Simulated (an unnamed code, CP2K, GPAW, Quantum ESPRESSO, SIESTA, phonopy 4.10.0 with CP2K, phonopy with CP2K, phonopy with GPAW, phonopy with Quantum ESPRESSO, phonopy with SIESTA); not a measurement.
# AlBiS3 (Pm-3m): frozen phonons in the unit cell, part 3 of 3

Wanted: relaxed cell and Γ modes of AlBiS3 (Pm-3m), from more than one program.

Quantum ESPRESSO 7.5; DFT LDA, scalar-relativistic, plane waves, JTH PAW pseudopotentials (first level; the others are named where they enter).

So far, highest optical zone-centre mode (no LO-TO term) (cm⁻¹): step 5 (force constants by phonopy, Quantum ESPRESSO LDA (own cell)) 469; step 8 (force constants by phonopy, GPAW LDA (own cell)) 471; step 11 (force constants by phonopy, SIESTA LDA TZP) 492.

The structure was built from a prototype and need not be the compound's stable phase.

## 14. Force constants by phonopy, CP2K LDA DZVP-MOLOPT-SR-GTH

Level of this step: DFT LDA, Gaussian and plane waves, DZVP-MOLOPT-SR-GTH basis, GTH pseudopotentials (phonopy 4.10.0 with CP2K).

phonons.py reads:

```python
import numpy as np
import phonopy

ph = phonopy.load('phonopy_disp.yaml', produce_fc=False, is_nac=False)
f = np.load('forces.npy')
ph.forces = f - f.mean(axis=1, keepdims=True)
ph.produce_force_constants()
ph.symmetrize_force_constants()
ph.run_qpoints([[0, 0, 0]])
print('THz', np.round(ph.qpoints.frequencies[0], 3))
ph.set_irreps([0, 0, 0], degeneracy_tolerance=0.05)
ph.show_irreps()
```

The run is started by

```bash
$ python phonons.py
```

Log:

```text
THz [-4.546 -4.546 -4.546 -4.296 -4.296 -4.296 -0.    -0.     0.     3.195
  3.195  3.195 13.954 13.954 13.954]

-------------------------------
  Irreducible representations
-------------------------------
q-point: [0. 0. 0.]
Point group: m-3m
Point group at q-point: m-3m

Original rotation matrices:

     1         2         3         4         5         6
 --------  --------  --------  --------  --------  --------
  1  0  0  -1  0  0   0 -1  0   0  1  0  -1  0  0   1  0  0
  0  1  0   0 -1  0   1  0  0  -1  0  0   0 -1  0   0  1  0
  0  0  1   0  0 -1   0  0  1   0  0 -1   0  0  1   0  0 -1

     7         8         9        10        11        12
 --------  --------  --------  --------  --------  --------
[...]
13        14        15        16        17        18
 --------  --------  --------  --------  --------  --------
[...]
37        38        39        40        41        42
[...]
43        44        45        46        47        48
[...]
Transformation matrix:

 1.000  0.000  0.000
 0.000  1.000  0.000
[...]
C2        sgd       C3        S6        C4        S4
[...]
C3        S6        C2        sgd       C3        S6
[...]
C4        S4        C3        S6        C4        S4
[...]
C3        S6        C2        sgd       C3        S6
 --------  --------  --------  --------  --------  --------
[...]
C2        sgd       C3        S6        C4        S4
 --------  --------  --------  --------  --------  --------
[...]
0  0 -1   0  0  1   0  0 -1   0  0  1   0  0 -1   0  0  1
  0 -1  0   0  1  0  -1  0  0   1  0  0   0  1  0   0 -1  0

Character table:

  1 (  -4.546): T2u
    ( 3,   0.0) ( 3, 180.0) ( 1, 180.0) ( 1,   0.0) ( 1, 180.0) ( 1,   0.0)
    ( 1, 180.0) ( 1,   0.0) ( 1, 180.0) ( 1,   0.0) ( 1,   0.0) ( 1, 180.0)
    ( 1, 180.0) ( 1,   0.0) ( 1,   0.0) ( 1, 180.0) ( 0,   0.0) ( 0,   0.0)
[...]
4 (  -4.296): T1u
[...]
7 (  -0.000): T1u
[...]
10 (   3.195): T1u
[...]
13 (  13.954): T1u
[...]
( 0,   0.0) ( 0,   0.0) ( 1, 180.0) ( 1,   0.0) ( 0,   0.0) ( 0,   0.0)
    ( 1, 180.0) ( 1,   0.0) ( 0,   0.0) ( 0,   0.0) ( 1,   0.0) ( 1, 180.0)
```

Numbers from this step:

| Quantity | Value |
| --- | --- |
| highest optical zone-centre mode (no LO-TO term) | 465.5 cm⁻¹ |
| lowest optical zone-centre mode | -151.6 cm⁻¹ |

No LO-TO term; unit eigenvectors of the mass-weighted matrix. The modes at Γ (shares of kinetic energy by element, %) (negative means imaginary):

| mode | frequency (cm⁻¹) | symmetry | Bi % | Al % | S % |
| --- | --- | --- | --- | --- | --- |
| 1 | -151.6 | T2u | 0 | 0 | 100 |
| 2 | -151.6 | T2u | 0 | 0 | 100 |
| 3 | -151.6 | T2u | 0 | 0 | 100 |
| 4 | -143.3 | T1u | 27 | 0 | 73 |
| 5 | -143.3 | T1u | 27 | 0 | 73 |
| 6 | -143.3 | T1u | 27 | 0 | 73 |
| 7 | 0.0 | T1u | 63 | 8 | 29 |
| 8 | 0.0 | T1u | 63 | 8 | 29 |
| 9 | 0.0 | T1u | 63 | 8 | 29 |
| 10 | 106.6 | T1u | 10 | 55 | 35 |
| 11 | 106.6 | T1u | 10 | 55 | 35 |
| 12 | 106.6 | T1u | 10 | 55 | 35 |
| 13 | 465.5 | T1u | 0 | 36 | 64 |
| 14 | 465.5 | T1u | 0 | 36 | 64 |
| 15 | 465.5 | T1u | 0 | 36 | 64 |

The highest optical mode goes from 469 cm⁻¹ in the first level to 465 cm⁻¹ in the same cell.

## 15. The two compared: Quantum ESPRESSO LDA JTH PAW 40 (own cell) and CP2K LDA DZVP-MOLOPT-SR-GTH 800

Worked out from the results:

```yaml
root_mean_square_difference: 5.83 cm⁻¹
largest_difference: 7.78 cm⁻¹
```

Optical modes, paired by symmetry label. Frequencies side by side, by row:

| q (reciprocal lattice) | mode | Quantum ESPRESSO LDA JTH PAW 40 (own cell) (cm⁻¹) | CP2K LDA DZVP-MOLOPT-SR-GTH 800 (cm⁻¹) |
| --- | --- | --- | --- |
| 0 0 0 | 1 | -159.4 | -151.6 |
| 0 0 0 | 2 | -159.4 | -151.6 |
| 0 0 0 | 3 | -159.4 | -151.6 |
| 0 0 0 | 4 | -150.8 | -143.3 |
| 0 0 0 | 5 | -150.8 | -143.3 |
| 0 0 0 | 6 | -150.8 | -143.3 |
| 0 0 0 | 10 | 104.5 | 106.6 |
| 0 0 0 | 11 | 104.5 | 106.6 |
| 0 0 0 | 12 | 104.5 | 106.6 |
| 0 0 0 | 13 | 469.2 | 465.5 |
| 0 0 0 | 14 | 469.2 | 465.5 |
| 0 0 0 | 15 | 469.2 | 465.5 |

The largest difference on the solved modes is 7.8 cm⁻¹, 1.7 % of the first level's highest frequency, on a mode that goes from 159i to 152i cm⁻¹.

## 16. All levels side by side

Results are set side by side.

Optical modes at the zone centre, no LO-TO term. Levels:

| level | volume (Å³/atom) | highest (cm⁻¹) | median (cm⁻¹) | lowest optical (cm⁻¹) | imaginary modes |
| --- | --- | --- | --- | --- | --- |
| Quantum ESPRESSO LDA JTH PAW 40 (own cell) | 19.05 | 469.2 | -23.2 | -159.4 | 6 |
| GPAW LDA 500 (own cell) | 19.13 | 470.6 | -24.1 | -159.2 | 6 |
| SIESTA LDA TZP | 19.05 | 491.8 | -18.4 | -156.8 | 6 |
| CP2K LDA DZVP-MOLOPT-SR-GTH 800 | 19.05 | 465.5 | -18.4 | -151.6 | 6 |

The highest mode spans 465.5 to 491.8 cm⁻¹ over the rows.

## 17. Outcome

```
space group after relaxation                                                : Pm-3m
highest and lowest optical mode, Quantum ESPRESSO LDA JTH PAW 40 (own cell) : 469 and -159 cm⁻¹
highest and lowest optical mode, GPAW LDA 500 (own cell)                    : 471 and -159 cm⁻¹
highest and lowest optical mode, SIESTA LDA TZP                             : 492 and -157 cm⁻¹
highest and lowest optical mode, CP2K LDA DZVP-MOLOPT-SR-GTH 800            : 466 and -152 cm⁻¹
highest optical zone-centre mode (no LO-TO term) (first level)              : 469.2 cm⁻¹
```

With Quantum ESPRESSO LDA the optical modes of AlBiS3 at the zone centre run from 159i to 469 cm⁻¹, so the structure is a saddle point at this level. In the first level's cell, CP2K LDA DZVP-MOLOPT-SR-GTH 800 misses Quantum ESPRESSO LDA JTH PAW 40 by 1.2 %, and SIESTA LDA TZP, the farthest, misses it by 2.7 % of its highest frequency (root mean square). Each in its own relaxed cell, GPAW LDA 500 misses Quantum ESPRESSO LDA JTH PAW 40 by 0.22 % of its highest frequency (root mean square). Of the further levels GPAW LDA 500 (own cell) and CP2K LDA DZVP-MOLOPT-SR-GTH 800 stand closest, 1.4 % apart by the same measure. Imaginary modes count as negative numbers here; near zero a small change of the force constants moves a frequency far, so these shares overstate differences in soft modes and another measure could rank the levels otherwise. Where modes are paired by rank, a crossing of modes can hide larger changes than these shares show. Every level has imaginary modes at the zone centre, so this structure is a saddle point. These are harmonic frequencies at zero temperature: anharmonic shifts and linewidths and thermal expansion are left out. Spin-orbit coupling is left out, which can matter for the heavy elements here. The functional closes or nearly closes the gap here, so the crystal was run with smearing as for a metal, whatever it is in nature. The unnamed code's run uses PAW files made for PBE under another functional. The structure is a hypothetical one, built on a prototype. The electrons are smeared by 0.0999611 and 0.1 eV in the forces, which acts like an electron temperature; in a metal or semimetal, modes can move by several per cent with it and with the k mesh.

Wall times in the study that this comes from, which may hold more runs than are used here (LDA, AlBiS3, 5 atoms), on shared hosts:

| program | run | k-mesh | cutoff | basis | supercell | hardware | wall time |
| --- | --- | --- | --- | --- | --- | --- | --- |
| unnamed code | SCF | 4×4×4 | 420 eV | – | – | 4 threads of Arm Neoverse V2 | 1 s |

[Host names and launcher messages were left out of these logs when they were recorded.]

[Logs are printed without paths, hosts, clocks, repeated set-up lines and the standing remarks that a program may print on its own settings, such as how far it seeks lower states.]

[Hosts, paths, dates, database ids (printed as entryN), source tags and the programs' standing remarks are cut or masked in the printed files.]
